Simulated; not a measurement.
## Simulated STM of 1T-CoClI, 2 layers, AA

Wanted: filled- and empty-state images of 1T-CoClI, 2 layers, AA.

Program: an electronic-structure code. Level of theory: plane-wave DFT, r2SCAN-D4, built-in PAW, in the first sound run; inputs show where later runs differ. Results are calculated unless marked as measured.

This is a report of a sequence of runs, with most program output left out.

## 1. Set-up

The cell holds 6 atoms: 2 I, 2 Co and 2 Cl. Cell: a = 3.585 Å, b = 3.585 Å, c = 47.359 Å, α = 90.0°, β = 90.0°, γ = 120.0°. Vacuum lies along c.

Coordinates:

```cif
data_structure
_symmetry_space_group_name_H-M 'P 1'
_symmetry_Int_Tables_number 1
_cell_length_a 3.5852
_cell_length_b 3.5852
_cell_length_c 47.3586
_cell_angle_alpha 90.000
_cell_angle_beta 90.000
_cell_angle_gamma 120.000
_cell_volume 527.18
loop_
_atom_site_label
_atom_site_type_symbol
_atom_site_fract_x
_atom_site_fract_y
_atom_site_fract_z
_atom_site_occupancy
I1 I 0.66667 0.33333 0.41386 1
Co2 Co 0.00000 0.00000 0.44733 1
Cl3 Cl 0.33333 0.66667 0.46622 1
I4 I 0.66667 0.33333 0.53378 1
Co5 Co 0.00000 0.00000 0.56725 1
Cl6 Cl 0.33333 0.66667 0.58614 1
```

## 2. Relaxation

The starting cell is a guess, so the in-plane lattice and the atoms are relaxed first, with the slab cut off from its images along the normal.

input.yaml reads:

```yaml
crystal:
  lattice:
    - [3.585201, 0.0, 0.0]
    - [-1.7926005, 3.1048751437, 0.0]
    - [0.0, 0.0, 47.3586452893]
  atoms:
    - { symbol: I, position: [0.6666666667, 0.3333333333, 0.4138631897] }
    - { symbol: Co, position: [0.0, 0.0, 0.4473290003], spin: 3.0 }
    - { symbol: Cl, position: [0.3333333333, 0.6666666667, 0.4662152498] }
    - { symbol: I, position: [0.6666666667, 0.3333333333, 0.5337847502] }
    - { symbol: Co, position: [0.0, 0.0, 0.5672505607], spin: 3.0 }
    - { symbol: Cl, position: [0.3333333333, 0.6666666667, 0.5861368103] }
  periodic: [true, true, false]
magnetization:
  spin_polarized: true
kpoints:
  mp_grid: { grid: [9, 9, 1] }
hamiltonian:
  xc: r2scan
  dispersion: d4
scf:
  occupations: { method: fermi_dirac, width: 0.05 }
  convergence: { dr2_threshold: 1.0e-09 }
relax:
  f_tol: 0.015
  max_steps: 90
  cell: {}
output:
  write_potential: true
  write_density: true
  volumetric_format: npy
```

Run with:

```console
$ dft run input.yaml --threads 4 --pin off --max-ram 12288MiB --backend cpu --events-out ev --progress --plain --runs-dir out
```

Wall time 13 min (4 threads of Arm Neoverse V1, shared host); peak memory 2.9 GiB; 48 min of CPU time.

The steps of the relaxation:

```csv
step,energy less that of the first step (eV),largest force component (eV/Å),volume (Å³)
1,0.0000,2.7562,527.18
2,-1.1378,1.0936,540.91
3,-1.5436,0.7419,571.09
4,-1.6511,0.3940,600.97
5,-1.6729,0.2214,592.66
6,-1.6814,0.0702,593.93
7,-1.6814,0.0578,596.60
8,-1.6821,0.0028,595.52
9*,-1.6933,0.0103,595.52
```

Relaxation steps marked * repeat the geometry before them on a plane-wave basis chosen anew for their cell, so energy and pressure can jump there.

Forces are held to the 6 operations that the run works with; a distortion that breaks them can't arise in this run.

```csv
cell as run,before,after,change
a (Å),3.585,3.810,+6.3 %
b (Å),3.585,3.810,+6.3 %
```

The atoms that moved most (Å, along periodic axes as changes of fractional coordinates times the final cell, across vacuum about the mean position):

```csv
atom,dx,dy,dz,length
Cl6,0.000,0.000,0.496,0.496
I1,0.000,0.000,-0.423,0.423
Co2,0.000,0.000,-0.345,0.345
Co5,0.000,0.000,0.204,0.204
I4,0.000,0.000,0.127,0.127
Cl3,0.000,0.000,-0.059,0.059
```

Final coordinates:

```xyz
6
Lattice="3.8105 0.0000 0.0000 -1.9052 3.3000 0.0000 0.0000 0.0000 47.3586" Properties=species:S:1:pos:R:3
I     1.9052    1.1000   19.1774
Co    0.0000    0.0000   20.8395
Cl    0.0000    2.2000   22.0204
I     1.9052    1.1000   25.4068
Co    0.0000    0.0000   27.0680
Cl    0.0000    2.2000   28.2543
```

This step gave:

```yaml
energy_at_zero_smearing: -27490.0959 eV
site_moments: 0.1695, 2.542, 0.1209, -0.1668, -2.544, -0.1222 μB
```

Site moment by atom:

```csv
atom,site moment (μB)
I1,0.17
Co2,2.54
Cl3,0.12
I4,-0.17
Co5,-2.54
Cl6,-0.12
```

The lattice constant a goes from 3.585 to 3.810 Å.

## 3. Band densities for the images

This step: plane-wave DFT, r2SCAN-D4, built-in PAW; Tersoff-Hamann images.

In the Tersoff-Hamann model the current follows the density of the states between the Fermi level and the bias, at the tip's place. That density is a faint tail, so the mesh is dense, empty bands are added and converged tightly, and narrow windows give the spectrum.

The cell differs from the one that the last finished run ended in (c 47.359 → 26.077 Å).

input.yaml reads:

```yaml
crystal:
  lattice:
    - [3.8104968541, 0.0, 0.0]
    - [-1.905248427, 3.2999870767, 0.0]
    - [0.0, 0.0, 26.0768456913]
  atoms:
    - { symbol: I, position: [0.6666666667, 0.3333333333, 0.3259596694], spin: 0.17 }
    - { symbol: Co, position: [0.0, 0.0, 0.3896969245], spin: 2.54 }
    - { symbol: Cl, position: [0.3333333333, 0.6666666667, 0.4349824617], spin: 0.12 }
    - { symbol: I, position: [0.6666666667, 0.3333333333, 0.5648431412], spin: -0.17 }
    - { symbol: Co, position: [0.0, 0.0, 0.6285468759], spin: -2.54 }
    - { symbol: Cl, position: [0.3333333333, 0.6666666667, 0.6740403306], spin: -0.12 }
magnetization:
  spin_polarized: true
kpoints:
  mp_grid: { grid: [18, 18, 1] }
hamiltonian:
  xc: r2scan
  dispersion: d4
scf:
  occupations: { method: fermi_dirac, width: 0.05 }
  convergence: { dr2_threshold: 1.0e-09 }
  n_extra_bands: 13
efield:
  axis: 3
  dipole_correction: true
  ramp_position: 0.97
  ramp_width: 0.06
output:
  band_densities:
    - { e_range: [-1.0, 0] }
    - { e_range: [-1.5, 0] }
    - { e_range: [-2.5, 0] }
    - { e_range: [0, 1.0] }
    - { e_range: [0, 1.5] }
    - { e_range: [0, 2.5] }
    - { e_range: [-3.0, -2.8] }
    - { e_range: [-2.8, -2.6] }
    - { e_range: [-2.6, -2.4] }
    - { e_range: [-2.4, -2.2] }
    - { e_range: [-2.2, -2.0] }
    - { e_range: [-2.0, -1.8] }
    - { e_range: [-1.8, -1.6] }
    - { e_range: [-1.6, -1.4] }
    - { e_range: [-1.4, -1.2] }
    - { e_range: [-1.2, -1.0] }
    - { e_range: [-1.0, -0.8] }
    - { e_range: [-0.8, -0.6] }
    - { e_range: [-0.6, -0.4] }
    - { e_range: [-0.4, -0.2] }
    - { e_range: [-0.2, 0.0] }
    - { e_range: [0.0, 0.2] }
    - { e_range: [0.2, 0.4] }
    - { e_range: [0.4, 0.6] }
    - { e_range: [0.6, 0.8] }
    - { e_range: [0.8, 1.0] }
    - { e_range: [1.0, 1.2] }
    - { e_range: [1.2, 1.4] }
    - { e_range: [1.4, 1.6] }
    - { e_range: [1.6, 1.8] }
    - { e_range: [1.8, 2.0] }
    - { e_range: [2.0, 2.2] }
    - { e_range: [2.2, 2.4] }
    - { e_range: [2.4, 2.6] }
    - { e_range: [2.6, 2.8] }
    - { e_range: [2.8, 3.0] }
  band_residual_tolerance: 0.0001
  dos: { projected: true, e_range: [-5, 4] }
  write_potential: true
  write_density: true
  volumetric_format: npy
```

The job ended after 5.6 min (4 threads; peak memory 5.9 GiB).

This step gave:

```
energy at zero smearing        : -27490.0974 eV
site moments                   : 0.1695, 2.542, 0.1210, -0.1669, -2.544, -0.1222 μB
dipole along the normal        : -0.05887 e·Å
decay constant at -1 V         : 1.453 Å⁻¹
decay constant at -1.5 V       : 1.554 Å⁻¹
decay constant at -2.5 V       : 1.535 Å⁻¹
decay constant at +1 V         : 1.269 Å⁻¹
decay constant at +1.5 V       : 1.302 Å⁻¹
decay constant at +2.5 V       : 1.225 Å⁻¹
step between the vacuum levels : 0.8472 eV
```

Tip height over the top atom over a1 and a2. Constant current at the density 2.925e-07 e/Å^3, sample bias +1 V.

Ten even steps from '0' (3.88 Å) to '9' (4.14 Å), each cell a mean:
```
000112234455666666554432210000
001123345566777776655432210000
012234556777888777655432210000
123345677888888887665432211001
233456778899999887665432211111
344567889999999887654432111112
345678899999999877654322111123
456778999999998876544322111233
556788999999988765543221112234
567788999998877655432211122334
566788888888776554322111122344
566777887777665443221111122344
556667777666544332211111122344
455566665554433221111111122334
444455444443322211111111122233
333333333332221111111111122223
222222222222111111111111112222
111111111111111122222111111111
111111111111222222222222111111
000000111122233333333222111000
000000112233344444443322111000
000001123344455555544332210000
```
Columns: a1 from 0 to 0.967; rows upwards: a2 from 0 to 0.967.

Tip height over the top atom over a1 and a2. Constant current at the density 9.536e-05 e/Å^3, sample bias +2.5 V, tip polarisation 0.4 along the up spin.

Ten even steps from '0' (2.32 Å) to '9' (2.70 Å), each cell a mean:
```
000112334556666666654432210000
001123445667777776655432210000
012234566778888877665432210000
123445677888998887765432211001
234556788999999887765432211111
345667889999999887665432111112
456678899999999887654322111123
456788999999998876654321111233
567788999999988776543221112234
567788999999887665432211112344
567788888888776654322111122345
566778888777665443221111122345
566677777766554332110001122344
555666666555443221100001122334
444555554443322111000001122333
333444433332221110000011112223
222222222221111111111111111222
111111111111111111111111111111
111111111111222222222221111111
000000011122233333333222111000
000000112233444444443322111000
000001123344555555544332210000
```
Columns: a1 from 0 to 0.967; rows upwards: a2 from 0 to 0.967.

Tip height over the top atom over a1 and a2. Constant current at the density 1.631e-06 e/Å^3, sample bias +2.5 V.

Ten even steps from '0' (3.95 Å) to '9' (4.08 Å), each cell a mean:
```
000112234455566665554332110000
001123345566777766654432210000
011234456677787777655432210000
122345667888888877655432111001
233456778899998887654432111111
334567789999999877654332111112
345677899999998876654322111223
456678999999998776543322111223
456788999999987765443221112234
566788999998877654432211112334
566778888888766544322111122334
556677777776655433221111122334
556666766665544322111111122334
455555555554433221111111122334
344444444433322111111111122233
333333333322221111111111112223
222222222222111111111111112222
111111111111111111111111111111
111111111111222222222221111111
000000111122233333332222111100
000000112233334444433322111000
000001122334445555444332110000
```
Columns: a1 from 0 to 0.967; rows upwards: a2 from 0 to 0.967.

Tip height over the top atom over a1 and a2. Constant current at the density 4.773e-08 e/Å^3, sample bias -1 V, tip polarisation 0.4 along the up spin.

Ten even steps from '_' (3.91 Å) to '@' (4.08 Å), each cell a mean:
```
______..::----==++******############****++++==--::::..______
__....::--==++++**######%%%%%%%%######****++==--::::..______
..::::--==++****####%%%%%%%%%%%%%%####****++==--::::....__..
::--====++**####%%%%@@@@@@@@@@%%%%%%####**++==--::::........
--==++++**##%%%%%%@@@@@@@@@@@@@@%%%%##****++==--::::::::::::
==++****##%%%%@@@@@@@@@@@@@@@@@@%%%%##****++==----::::::----
++****##%%%%@@@@@@@@@@@@@@@@@@@@%%####**++====----::::----==
++**##%%%%@@@@@@@@@@@@@@@@@@@@%%%%##****++==------------==++
**####%%%%@@@@@@@@@@@@@@@@@@%%%%####**++====----------====++
**####%%%%@@@@@@@@@@@@@@@@%%%%####**++++==----------====++**
**####%%%%%%@@@@@@@@@@%%%%%%####**++++==------------====++**
**####%%%%%%%%%%%%%%%%######****++====--------------==++++**
****####################****++++====------::::------====++**
********########********++++====------::::::::------====++++
++++++++++**++++++++++++======------::::::::::------======++
========================----------::::::::::----------======
------------------------------------------------------------
::::::::::::::::::------------------------------------::::::
............::::::::--------==============--------::::::::..
________......::::----========++++++++======------::::......
________....::::----====++++++++++++++++++====----::....____
________..::::--====++++**************++++====--::::..______
```
Columns: a1 from 0 to 0.967; rows upwards: a2 from 0 to 0.967.

Density over a1 and a2. Constant height 4 Å over the top atom, sample bias +1 V.

Ten even steps from '_' (2.22 × 1e-7 e/Å³) to '@' (4.36 × 1e-7 e/Å³), each cell a mean:
```
________......::----======++++++++======--::::....__________
______....::::--====++++********++++++==----::....__________
____....::----==++++****########****++==----::....__________
....::::--==++++**####%%%%%%%%####**++====--::....__________
..::::--==++**####%%%%@@@@%%%%%%##**++==----::....________..
::::--==++**##%%%%@@@@@@@@@@%%%%##**++==--::::......__......
::--==++**##%%%%@@@@@@@@@@@@%%##**++++==--::..............::
--==++****##%%@@@@@@@@@@@@%%%%##**++==--::::............::::
--==++**##%%%%@@@@@@@@@@%%%%##**++==----::..............::--
==++++**##%%%%%%@@@@%%%%####**++==----::..............::::--
==++++**####%%%%%%%%####****++==----::................::::--
====++******######****++++====--::::..................::----
--==++++++++****++++++====----::::......______........::::--
----==================----::::........________........::::--
::------------------::::::..........__________........::::::
::::::::::::::::::::::............____________............::
............................................................
............................................................
__________________..................................________
________________..........::::::::::::::::..........________
______________......::::::------------::::::......__________
____________....::::::------======--------::::....__________
```
Columns: a1 from 0 to 0.967; rows upwards: a2 from 0 to 0.967.

Local density of states 4 A over the top atom against energy, zero at the Fermi level of the run, which the smearing sets inside the gap; values in e/(Å³ eV):

```csv
energy (eV),mean over the cell,over Cl (atom 6),over Co (atom 5),over I (atom 4)
-2.90,3.3e-7,7.4e-7,1.3e-7,1.6e-7
-2.70,7.1e-7,1.3e-6,4.3e-7,4.5e-7
-2.50,6.3e-7,1.3e-6,2.9e-7,4.1e-7
-2.30,1.2e-6,2.0e-6,7.4e-7,8.3e-7
-1.90,1.7e-6,2.5e-6,1.3e-6,1.3e-6
-1.70,4.7e-7,8.0e-7,3.2e-7,3.2e-7
-1.50,9.0e-7,1.4e-6,7.2e-7,6.0e-7
-1.30,6.6e-7,1.2e-6,5.3e-7,3.2e-7
-1.10,3.2e-7,4.9e-7,1.9e-7,2.8e-7
-0.90,1.7e-7,2.4e-7,1.4e-7,1.4e-7
-0.50,3.7e-8,3.5e-8,3.6e-8,3.8e-8
-0.30,1.8e-8,1.7e-8,1.7e-8,1.9e-8
-0.10,4.1e-11,-1.5e-19,2.5e-19,5.8e-19
0.10,0,0,0,0
0.30,2.0e-9,2.8e-9,1.8e-9,1.4e-9
0.50,3.9e-9,4.7e-9,3.6e-9,3.6e-9
0.90,1.2e-6,1.9e-6,8.2e-7,1.0e-6
1.10,1.0e-8,1.3e-8,9.3e-9,7.9e-9
1.30,3.3e-7,5.6e-7,1.4e-7,3.2e-7
1.50,2.7e-6,2.9e-6,2.5e-6,2.8e-6
1.70,3.2e-6,3.8e-6,3.1e-6,2.7e-6
1.90,4.1e-7,4.9e-7,3.8e-7,3.6e-7
2.30,0,0,0,0
2.50,0,0,0,0
2.70,0,0,0,0
2.90,0,0,0,0
```

Spin polarisation of the vacuum states at 4 A against energy, zero at the Fermi level of the run, which the smearing sets inside the gap:

```csv
energy (eV),mean over the cell,over Cl (atom 6),over Co (atom 5),over I (atom 4)
-2.90,0.395,0.397,0.599,0.228
-2.70,-0.0842,0.0226,-0.177,-0.268
-2.50,-0.625,-0.674,-0.419,-0.630
-2.30,-0.583,-0.434,-0.647,-0.835
-1.90,0.646,0.653,0.640,0.640
-1.70,0.241,0.00968,0.494,0.516
-1.50,-0.991,-0.988,-0.993,-0.992
-1.30,-0.360,-0.553,-0.359,0.323
-1.10,-0.563,-0.754,-0.439,-0.329
-0.90,-0.602,-0.505,-0.766,-0.603
-0.50,-1.000,-1,-1,-1
-0.30,-1,-1,-1,-1
-0.10,-1,-,-,-
0.10,-,-,-,-
0.30,-1,-1,-1,-1
0.50,-1,-1,-1,-1
0.90,0.999,0.999,0.999,0.998
1.10,-1,-1,-1,-1
1.30,0.917,0.935,0.824,0.925
1.50,0.996,0.996,0.996,0.997
1.70,1,1,1,1
1.90,1,1,1,1
2.30,-,-,-,-
2.50,-,-,-,-
2.70,-,-,-,-
2.90,-,-,-,-
```

States from 0 to 1 eV. Table of planar mean of the window's density by height over the top atom:

```csv
height over the top atom (Å),planar mean of the window's density (e/Å³)
1.50,2.6e-4
1.75,1.3e-4
2.00,6.2e-5
2.25,3.0e-5
2.50,1.5e-5
2.75,7.6e-6
3.00,3.9e-6
3.25,2.0e-6
3.50,1.1e-6
3.75,5.5e-7
4.00,2.9e-7
4.25,1.6e-7
4.50,8.3e-8
4.75,4.5e-8
5.00,2.4e-8
5.25,1.3e-8
5.50,7.1e-9
5.75,3.9e-9
6.00,2.1e-9
6.25,1.2e-9
6.50,6.4e-10
6.75,3.5e-10
7.00,1.9e-10
```

Projected DOS per atom over height of the atomic layer and energy from the Fermi level. Layers: I Co Cl I Co Cl from below.

Ten even steps from '_' (0.00 states/eV) to '@' (2.79 states/eV), each cell a mean:
```
__..________
____________
____________
____________
____________
______..@@__
..@@____--__
__--____##__
__##________
____________
______..____
..____++**__
++**__==##..
==##..----..
----..--::..
--::..**##==
##**==--%%::
--%%::==++==
====--::--==
----==..==**
..==**::====
::--==--++**
```
Columns: height of the atomic layer (Å) from 8.5 to 17.6 (not evenly spaced); rows upwards: energy from the Fermi level (eV) from -4.97 to 3.92.

Spin density in the ca plane at fractional y = 0.000, with atoms of Co within 0.2 Å of it.

Values in units of 1e0 e/Å³, 6 rows by 16 columns, each cell a mean:
```
 0.0  0.0  0.0  0.0  0.0  0.0  0.1  1.7  0.2  0.0  0.0  0.0  0.0 -1.5 -0.5  0.0
 0.0  0.0  0.0  0.0  0.0  0.0  0.0  0.1  0.0  0.0  0.0  0.0  0.0  0.0  0.0  0.0
 0.0  0.0  0.0  0.0  0.0  0.0  0.0  0.0  0.0  0.0  0.0  0.0  0.0  0.0  0.0  0.0
 0.0  0.0  0.0  0.0  0.0  0.0  0.0  0.0  0.0  0.0  0.0  0.0  0.0  0.0  0.0  0.0
 0.0  0.0  0.0  0.0  0.0  0.0  0.0  0.2  0.0  0.0  0.0  0.0  0.0 -0.1  0.0  0.0
 0.0  0.0  0.0  0.0  0.0  0.0  0.1  3.5  0.4  0.0  0.0  0.0  0.0 -3.1 -0.9  0.0
```
Columns run along c (16.0 Å, from fractional 0.11 to 0.72 of the cell), rows up along a (3.8 Å). Atoms in or near the plane, at fractional coordinates: Co at (0.39, 0.00), Co at (0.63, 0.00).

[end of part 1 of 3]

[Logs are printed without paths, hosts, clocks, repeated set-up lines and the standing remarks that a program may print on its own settings, such as how far it seeks lower states.]

[Hosts, paths, dates, database ids (printed as entryN), source tags and the programs' standing remarks are cut or masked in the printed files.]
